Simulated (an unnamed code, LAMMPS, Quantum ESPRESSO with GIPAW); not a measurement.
# Melt-quench, DFT and GIPAW on a model amorphous boron-doped silica

Wanted: shifts and quadrupolar couplings for each kind of site, and the spectra that follow. The system is an amorphous boron-doped silica of 41 atoms, Si12B2O27.

This is a report of a sequence of runs, with most program output left out.

## (1) Melt and quench

A disordered network takes many picoseconds of dynamics to form, which is cheap only with a classical potential.

12 SiO2 and 1 B2O3 are placed at random in a cube, melted at 2200 K and cooled at 20 K/ps under a pair potential with partial charges, then annealed from 600 K and put through a short minimisation. The parameters are a working set for making starting structures, not a validated force field for this composition.

Input file glass.data:

```
glass

41 atoms
3 atom types

0 8.5132 xlo xhi
0 8.5132 ylo yhi
0 8.5132 zlo zhi

Masses

1 28.085 # Si
2 10.810 # B
3 15.999 # O

Atoms # charge

1 1 1.8900 2.9349 5.1938 1.1428
2 1 1.8900 2.2900 8.3120 7.9701
3 1 1.8900 7.0265 0.1011 1.8800
4 1 1.8900 5.1584 6.3151 8.4278
5 1 1.8900 0.5410 1.7623 2.7021
6 1 1.8900 8.1611 0.2591 6.8704
7 1 1.8900 4.0179 1.5624 7.2488
8 1 1.8900 5.8943 4.0043 2.2572
9 1 1.8900 0.6356 2.4061 5.1457
10 1 1.8900 2.2085 1.8572 6.1505
11 1 1.8900 2.9209 3.6003 6.5798
12 1 1.8900 7.3536 1.8407 6.2578
13 2 1.4175 2.8538 7.1043 4.5275
14 2 1.4175 3.5835 6.4713 6.5926
15 3 -0.9450 1.9266 6.6950 1.7711
16 3 -0.9450 0.5896 0.4429 1.2841
17 3 -0.9450 4.5754 7.1469 3.9576
18 3 -0.9450 6.7283 7.6134 6.4175
19 3 -0.9450 0.6502 7.4713 3.5574
20 3 -0.9450 6.3813 4.6998 7.2382
21 3 -0.9450 8.2342 7.5611 0.4560
22 3 -0.9450 2.1570 2.5775 0.3191
23 3 -0.9450 2.4260 0.2097 3.2533
24 3 -0.9450 4.7977 0.5897 0.5423
[... 14 lines left out ...]
39 3 -0.9450 7.1820 0.6915 3.6205
40 3 -0.9450 1.0490 5.4123 4.8157
41 3 -0.9450 1.3617 5.0373 2.1446
```

Input file in.glass:

```
units metal
atom_style charge
boundary p p p
read_data glass.data
pair_style hybrid/overlay coul/dsf 0.25 8.0 buck 7.0 pedone 4.0
pair_coeff * * coul/dsf
pair_coeff 1 1 pedone 0.0 1.0 1.0 20.0 # short-range wall
pair_coeff 1 2 buck 337.7 0.29 0.0 # Si-B
pair_coeff 1 2 pedone 0.0 1.0 1.0 20.0 # short-range wall
pair_coeff 1 3 buck 50306.1 0.161 46.2978 # Si-O
pair_coeff 1 3 pedone 0.0 1.0 1.0 0.3 # short-range wall
pair_coeff 2 2 buck 484.4 0.35 0.0 # B-B
pair_coeff 2 2 pedone 0.0 1.0 1.0 20.0 # short-range wall
pair_coeff 2 3 buck 206941.81 0.124 35.0018 # B-O
pair_coeff 2 3 pedone 0.0 1.0 1.0 0.3 # short-range wall
pair_coeff 3 3 buck 9022.79 0.265 85.0921 # O-O
pair_coeff 3 3 pedone 0.0 1.0 1.0 30.0 # short-range wall
neigh_modify every 1 delay 0 check yes one 4000
minimize 1e-6 1e-6 300 3000
reset_timestep 0
timestep 0.001
velocity all create 2200 5373 mom yes rot yes
thermo_style custom step temp pe press vol density
thermo 5000
fix 1 all nvt temp 2200 2200 0.1
run 20000
unfix 1
timestep 0.002
thermo 3958
dump 1 all custom 9500 quench.dump id type xs ys zs
dump_modify 1 sort id
fix 2 all nvt temp 2200 300 0.1
run 47500
unfix 2
undump 1
thermo 2500
fix 3 all nvt temp 600 300 0.1
run 15000
unfix 3

minimize 1e-10 1e-8 2000 20000
write_dump all custom final.dump id type xs ys zs modify sort id
```

On the command line:

```
> lmp -in in.glass -log none -nocite
```

## (2) DFT relaxation

NMR parameters follow bond lengths and angles closely, so the start is relaxed by DFT first. Cell and atoms are free.

This step: DFT, PBE, plane waves, PAW, scalar-relativistic, relaxation; PAW set soft_1 (unnamed code).

Input file input.yaml:

```yaml
crystal:
  lattice:
    - [8.5132, 0.0, 0.0]
    - [0.0, 8.5132, 0.0]
    - [0.0, 0.0, 8.5132]
  atoms:
    - { symbol: Si, position: [0.290436, 0.592063, 0.111417] }
    - { symbol: Si, position: [0.393842, 0.954512, 0.181807] }
    - { symbol: Si, position: [0.723055, 0.072832, 0.342641] }
    - { symbol: Si, position: [0.818959, 0.607688, 0.984151] }
    - { symbol: Si, position: [0.073224, 0.971558, 0.386191] }
    - { symbol: Si, position: [0.688844, 0.892318, 0.662582] }
    - { symbol: Si, position: [0.484613, 0.10357, 0.858164] }
    - { symbol: Si, position: [0.75328, 0.452414, 0.330417] }
[... 29 atom lines left out ...]
    - { symbol: O, position: [0.578828, 0.751601, 0.595265] }
    - { symbol: O, position: [0.903397, 0.012268, 0.302724] }
    - { symbol: O, position: [0.185438, 0.576039, 0.946215] }
    - { symbol: O, position: [0.198496, 0.551891, 0.278943] }
  symmetry: { detect: false }
kpoints:
  mp_grid: { grid: [2, 2, 2] }
scf:
  occupations: { method: fermi_dirac, width: 0.05 }
hamiltonian:
  xc: pbe
  pseudopotentials: { kind: paw, paw: { folder: soft_1 } }
output:
  forces: true
  stress: true
relax:
  f_tol: 0.04
  max_steps: 100
  escape_saddle: false
  cell: { stress_tol: 0.4, fix: [] }
```

On the command line:

```
> dft run input.yaml --threads 4 --pin off --max-ram 16384MiB --backend cpu --events-out ev --progress --plain --runs-dir out
```

Elapsed: 2 min, on 4 threads of Arm Neoverse V2, shared host; peak memory 2.2 GiB; 7.8 min of CPU time.

The steps of the relaxation:

| step | energy less that of the first step (eV) | largest force component (eV/Å) | pressure (GPa) | volume (Å³) |
| --- | --- | --- | --- | --- |
| 1 | 0.0000 | 1.5658 | -4.68 | 616.99 |
| 2 | -1.1115 | 0.7703 | -2.51 | 611.28 |
| 3 | -1.8458 | 0.5879 | 0.96 | 592.72 |
| 4 | -2.1570 | 0.2433 | 0.25 | 586.61 |
| 5 | -2.2135 | 0.1749 | -0.04 | 587.90 |
| 6 | -2.2198 | 0.1600 | 0.02 | 587.65 |
| 7 | -2.2254 | 0.0221 | -0.01 | 587.61 |
| 8* | -2.2680 | 0.0224 | 0.07 | 587.61 |
| 9 | -2.2751 | 0.0692 | 0.00 | 589.77 |
| 10 | -2.2776 | 0.0175 | 0.00 | 589.56 |
| 11* | -2.2824 | 0.0175 | 0.02 | 589.56 |

Relaxation steps marked * repeat the geometry before them on a plane-wave basis chosen anew for their cell, so energy and pressure can jump there.

| cell as run | before | after | change |
| --- | --- | --- | --- |
| a (Å) | 8.513 | 8.626 | +1.3 % |
| b (Å) | 8.513 | 8.484 | -0.3 % |
| c (Å) | 8.513 | 8.151 | -4.3 % |
| α (°) | 90.00 | 93.13 | +3.5 % |
| β (°) | 90.00 | 85.25 | -5.3 % |
| γ (°) | 90.00 | 96.89 | +7.7 % |
| volume (Å³/atom) | 15.05 | 14.38 | -4.4 % |

The atoms that moved most (Å, as changes of fractional coordinates times the final cell):

| atom | dx | dy | dz | length |
| --- | --- | --- | --- | --- |
| O21 | -0.270 | 0.346 | 0.283 | 0.522 |
| O35 | -0.415 | -0.116 | -0.097 | 0.442 |
| O25 | -0.369 | -0.135 | -0.169 | 0.428 |
| O38 | 0.257 | -0.162 | -0.260 | 0.400 |
| O32 | -0.004 | -0.360 | -0.081 | 0.369 |
| O26 | 0.241 | -0.160 | -0.223 | 0.365 |
| B13 | -0.221 | 0.223 | 0.141 | 0.343 |
| O16 | 0.204 | -0.100 | 0.230 | 0.323 |

## (3) Field gradients

Quadrupolar couplings follow from the ground-state density, with its shape near the nuclei restored by PAW, so they come from a single point.

This step: DFT, PBE, plane waves, PAW, scalar-relativistic, field gradients; PAW set soft_1, on the relaxed atoms.

Input file input.yaml:

```yaml
crystal:
  lattice:
    - [8.6043763, -0.51018234, 0.3410579]
    - [-0.51018234, 8.46561304, -0.21721709]
    - [0.3410579, -0.21721709, 8.14094734]
  atoms:
    - { symbol: Si, position: [0.28154641, 0.59731801, 0.0948308] }
    - { symbol: Si, position: [0.41261831, 0.9515193, 0.19054094] }
[... 33 atom lines left out ...]
    - { symbol: O, position: [0.90723598, 0.7868941, 0.99407612] }
    - { symbol: O, position: [0.81346696, 0.52998649, 0.16196511] }
    - { symbol: O, position: [0.60892015, 0.73336323, 0.56154053] }
    - { symbol: O, position: [0.92772631, 0.00889246, 0.29118576] }
    - { symbol: O, position: [0.17838552, 0.60981043, 0.93729133] }
    - { symbol: O, position: [0.18473168, 0.55057878, 0.27017087] }
  symmetry: { detect: false }
kpoints:
  mp_grid: { grid: [2, 2, 2] }
scf:
  occupations: { method: fixed }
hamiltonian:
  xc: pbe
  pseudopotentials: { kind: paw, frozen_core: stored, paw: { folder: soft_1 } }
output:
  forces: true
  stress: true
  efg: { quadrupole_moments_barn: { B: 0.04059, O: -0.02558 } }
  write_density: true
  write_potential: true
  elf: true
  volumetric_format: npy
```

Elapsed: 20 s, on 4 threads; peak memory 2.1 GiB.

The largest coupling is 7.6 MHz, on O33 (bridging Si-O-Si).

Valence density in the ac plane at fractional y = 0.596, with atoms of Si and B and O within 0.2 Å of it. It is the smooth field of the valence electrons, not physical close to the nuclei.

Ten steps, logarithmic in the rise over the least value, from '0' (0.0 e/Å³) to '9' (7.0 e/Å³), each cell a mean:
```
135898632221247886422332
236899631111258997533443
335787421111247886434554
333454310112234554323454
323332100123322222112333
223432101245432110001122
135664211245542100000001
247886311235544210000000
247997410123454320000001
246886310012445421000112
334554200001345431001233
323332100001234431112344
322332100000123321112344
333554210000012221111223
234676420000001111111112
124788631000000001232211
014688632100000012454310
012466532110000013576521
001244332210000013577531
001233223321000112466421
012344323331112233344321
124676533322124554322221
```
Columns run along a (8.6 Å), rows up along c (8.2 Å). Atoms in or near the plane, at fractional coordinates: Si at (0.28, 0.09), Si at (0.82, 0.98), Si at (0.08, 0.44), B at (0.56, 0.56), O at (0.65, 0.92), O at (0.15, 0.61), O at (0.18, 0.94).

ELF in the ac plane at fractional y = 0.596, with atoms of Si and B and O within 0.2 Å of it. It is the smooth field of the valence electrons, not physical close to the nuclei.

Ten even steps from '0' (0.00) to '9' (0.85), each cell a mean:
```
038868942221179889622232
138858951011289559823664
326999840001269889625886
523687520023126898314787
421232100367411354103676
125542001689741000001343
158997301588752100000000
279889710367753210000000
279779930135422420000000
269999830012112320001321
226887410001223320003554
322342100001234321014666
322232100000234432013555
213787530000134432111334
137999852000012211111011
037988962000000001454200
027989962000000014898620
014799841100000026999961
001356311110000015999962
001232222220000013799741
014676312331014532356420
038999722431048987222110
```
Columns run along a (8.6 Å), rows up along c (8.2 Å). Atoms in or near the plane, at fractional coordinates: Si at (0.28, 0.09), Si at (0.82, 0.98), Si at (0.08, 0.44), B at (0.56, 0.56), O at (0.65, 0.92), O at (0.15, 0.61), O at (0.18, 0.94).

## (4) Ground state in pw.x

The magnetic response is built on the occupied wave functions of its own program, converged tightly since errors pass straight into the currents. One k-point at (¼, ¼, ¼) stands for the zone, which converges faster than Γ at the same cost.

A patched development version of Quantum ESPRESSO. The PAW files were made with ld1.x from the pslibrary 1.0.0 recipes, with GIPAW reconstruction switched on.

Input file scf.in:

```
&control
  calculation = 'scf'
  prefix = 'x'
  outdir = './tmp/'
  pseudo_dir = './'
/
&system
  ibrav = 0
  nat = 41
  ntyp = 3
  ecutwfc = 50
  ecutrho = 330
  nbnd = 108
  nosym = .true.
/
&electrons
  conv_thr = 1.0d-09
  mixing_beta = 0.7
  electron_maxstep = 100
/
ATOMIC_SPECIES
  Si 28.085 Si.pbe-n-kjpaw_psl.1.0.0-gipaw.UPF
  B 10.810 B.pbe-n-kjpaw_psl.1.0.0-gipaw.UPF
  O 15.999 O.pbe-n-kjpaw_psl.1.0.0-gipaw.UPF
CELL_PARAMETERS angstrom
  8.60437630 -0.51018234 0.34105790
  -0.51018234 8.46561304 -0.21721709
  0.34105790 -0.21721709 8.14094734
ATOMIC_POSITIONS crystal
  Si 0.28154641 0.59731801 0.09483080
  Si 0.41261831 0.95151930 0.19054094
  Si 0.74861120 0.06225407 0.33638795
  Si 0.82481762 0.60236974 0.98104820
  Si 0.07690195 0.96744306 0.39240214
  Si 0.68276978 0.89386595 0.65891305
  Si 0.46651303 0.10167988 0.85989311
  Si 0.76953691 0.43402821 0.32971894
[... 29 atom lines left out ...]
  O 0.60892015 0.73336323 0.56154053
  O 0.92772631 0.00889246 0.29118576
  O 0.17838552 0.60981043 0.93729133
  O 0.18473168 0.55057878 0.27017087
K_POINTS crystal
  1
  0.25 0.25 0.25 1
```

On the command line:

```
> mpirun -np 4 pw.x -in scf.in > scf.out
```

## (5) GIPAW: job nmr

Linear response to a magnetic field of long wavelength gives the induced current, and from it the shielding tensor of every atom at once.

Input file nmr.in:

```
&inputgipaw
  job = 'nmr'
  prefix = 'x'
  tmp_dir = './tmp/'
  restart_mode = 'from_scratch'
  verbosity = 'low'
  q_gipaw = 0.01
  spline_ps = .true.
  conv_threshold = 1.0d-12
  use_nmr_macroscopic_shape = .false.
  pawproj(1) = .true.
  pawproj(2) = .true.
  pawproj(3) = .true.
/
```

On the command line:

```
> mpirun -np 4 gipaw.x -in nmr.in > nmr.out
```

This build of gipaw.x prints that it isn't audited and that its numbers are no references by themselves.

The f-sum rule, a check on cutoff and mesh, is missed by at most 0.0044 electrons on its diagonal, or 1.1e-4 an atom. Its off-diagonal terms don't vanish on a single k-point.

[end of part 1 of 2]

[Logs are printed without paths, hosts, clocks, repeated set-up lines and the standing remarks that a program may print on its own settings, such as how far it seeks lower states.]

[Hosts, paths, dates, database ids (printed as entryN), source tags and the programs' standing remarks are cut or masked in the printed files.]

[Where a shifted k mesh is named, it is that of the shielding runs; field gradients and relaxations by the unnamed code can have run on the unshifted mesh.]

[This study's Quantum ESPRESSO runs used a patched development version (8.0dev).]
